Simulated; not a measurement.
# NaVS3 (model cell, started as cubic perovskite with V in the octahedra), mode at Γ of 94.9i cm⁻¹, pattern of space group no. 108: energy from the parent against largest atomic shift, fitted and tested on a withheld row

System: NaVS3 (model cell, started as cubic perovskite with V in the octahedra), mode at Γ of 94.9i cm⁻¹, pattern of space group no. 108, 2 Na, 2 V and 6 S in the cell. Cell as run: a = 6.468, b = 6.468, c = 6.468 Å, angles 119.9, 119.9, 90.1°, 10 atoms. From the study “What NaVS3 in I4/mcm, a phase reached by a soft mode distorts into”.

Method: DFT PBEsol, scalar-relativistic, plane waves, PAW; PAW set soft_1. Settings shared by all rows: cutoff 420 eV, Methfessel-Paxton occupations, smearing width 0.2 eV. Each path keeps the symmetry of its pattern, so a lower phase may lie along a pattern not tried. The phonon runs are without spin polarisation, although V often carries a moment. The starting cell was built on a prototype and not taken from a measurement, so the phase need not exist.

Computed values, one withheld:

```
largest atomic shift (Å)  energy from the parent (meV/atom)
                       0                                0.0
                    0.04                               -0.4
                    0.08                               -1.5
                    0.14                               -3.8
                    0.22                                  ?
                    0.32                                0.6
                    0.45                              155.1
```

**Question.** Choose a law, fit it, and give the withheld energy from the parent (largest atomic shift = 0.22 Å).

**Law.** Measured from the parent, where it is zero, the energy is expanded in even powers of the amplitude, as for a mode whose two signs are alike. In symbols, E = c2 u² + c4 u⁴ + c6 u⁶, with energy from the parent in meV/atom.

**Fit.** Least squares on 5 rows gives c2 = -191.865, c4 = -931.291 and c6 = 27956.1.

| largest atomic shift (Å) | computed | fit | computed − fit |
| --- | --- | --- | --- |
| 0.04 | -0.4 | -0.31 | -0.09 |
| 0.08 | -1.5 | -1.26 | -0.24 |
| 0.14 | -3.8 | -3.91 | 0.11 |
| 0.32 | 0.6 | 0.61 | -0.01 |
| 0.45 | 155.1 | 155.10 | 0.00 |

The quadratic term is negative, so the parent is unstable along this mode; the fit's minimum lies at u = 0.245 Å, 8.83 meV/atom down.

**Prediction.** At largest atomic shift = 0.22 Å the law predicts -8.30 meV/atom. The computed value is -11.0 meV/atom, 2.70 below the prediction. The row lies between fitted rows, so this is an interpolation. The miss is 22 times the rms residual of the fit, 0.12.

So the prediction fails: the law follows the fitted rows but not this one.

Measured cost of this study's runs, whether or not they are used above (PBEsol, NaVS3, cutoff 420 eV), all on 4 threads of Intel Xeon Platinum 8375C at 2.90GHz (Ice Lake), shared host:

| run | atoms | k-mesh | q-mesh | runs | wall time |
| --- | --- | --- | --- | --- | --- |
| SCF | 5 | 4×4×4 | – | 1 | 2.7 s |
| cell relaxation | 5 | 8×8×8 | – | 2 | 3.2 to 8.5 s each |
| DFPT phonons | 5 | 8×8×8 | – | 1 | 34 s |
| DFPT phonons | 5 | 8×8×8 | 4×4×4 | 1 | 11 min |
| SCF | 10 | 8×8×8 | – | 21 | 3.4 to 44 s each |
| cell relaxation | 10 | 8×8×8 | – | 6 | 14 to 98 s each |
| DFPT phonons | 10 | 8×8×8 | – | 3 | 8.5 to 10 min each |
| SCF | 20 | 8×6×4 | – | 6 | 26 to 31 s each |
| cell relaxation | 20 | 8×6×4 | – | 1 | 11 min |

[Logs are printed without paths, hosts, clocks, repeated set-up lines and the standing remarks that a program may print on its own settings, such as how far it seeks lower states.]

[Hosts, paths, dates, database ids (printed as entryN), source tags and the programs' standing remarks are cut or masked in the printed files.]
